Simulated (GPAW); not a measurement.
# ScI3 monolayer: dipole along the normal against field, fitted and tested on a withheld row

System: ScI3 monolayer, 6 I and 2 Sc in the cell. Cell as run: a = 7.349, b = 7.349, c = 19.363 Å, angles 90.0, 90.0, 120.0°, 8 atoms. From the study “ScI3 monolayer in an electric field”.

Method: GPAW, PAW setups; layer in a repeated cell with vacuum, relaxation of atoms and in-plane cell; induced dipole against applied field (GPAW 26.7.0). Settings shared by all rows: cutoff 400 eV. The levels nearest the Fermi level on the mesh lie 2.26 eV apart, so the slab is gapped there: the smearing puts the Fermi level inside the gap, and from either face the ionisation energy is the work function plus 1.1 eV. Both are Kohn-Sham levels on the mesh, and semilocal gaps are too small, so the affinity tends to come out too large and the ionisation energy too small. The layer's cell and atoms come from the relaxation; spin-orbit coupling and temperature are left out.

Computed values, one withheld:

```
field (V/Å)  dipole along the normal (e·Å)
       -0.2                        -0.2738
       -0.1                              ?
      -0.05                        -0.0684
          0                         0.0019
       0.05                         0.0684
        0.1                         0.1369
        0.2                         0.2738
        0.3                         0.4108
```

Fit the rows given and predict the dipole along the normal at field = -0.1 V/Å.

**Law.** In a weak field the induced dipole is proportional to the field, so the points should lie on a straight line whose intercept is the permanent dipole. In symbols, p = c0 + c1 F, with dipole along the normal in e·Å.

**Fit.** Least squares on 7 rows: the means are 0.0571429 for F and 0.0785143 for the value; the sums about the means are Sxx = 0.162143 and Sxy = 0.221884. So c1 = Sxy/Sxx = 1.36845 and c0 = 0.0785143 − c1 × 0.0571429 = 3.1718e-4.

```
field (V/Å)  computed       fit  computed − fit
       -0.2   -0.2738  -0.27337        -0.00043
      -0.05   -0.0684  -0.06811        -0.00029
          0    0.0019   0.00032         0.00158
       0.05    0.0684   0.06874        -0.00034
        0.1    0.1369   0.13716        -0.00026
        0.2    0.2738   0.27401        -0.00021
        0.3    0.4108   0.41085        -0.00005
```

The slope, 1.37 e Å²/V, is the response of the cell; times 14.40 eV Å it is a polarisability volume α of 19.7 Å³. Over the cell's area of 46.77 Å², 4πα/A = 5.29 Å, which in a slab model is d (1 − 1/ε).

**Prediction.** At field = -0.1 V/Å the law predicts -0.13653 e·Å. The computed value is -0.1369 e·Å, 0.00037 below the prediction (0.3 % of it). The row lies between fitted rows, so this is an interpolation. The miss is smaller than the rms residual of the fit, 0.00066.

Wall times in the study that this comes from, which may hold more runs than are used here (GPAW, whole script, PBE, ScI3, 8 atoms, k-mesh 6×6, cutoff 400 eV): 8 runs, 1.9 to 6 min each, on 1 thread of Arm Neoverse V2, shared host.

[Logs are printed without paths, hosts, clocks, repeated set-up lines and the standing remarks that a program may print on its own settings, such as how far it seeks lower states.]

[Hosts, paths, dates, database ids (printed as entryN), source tags and the programs' standing remarks are cut or masked in the printed files.]
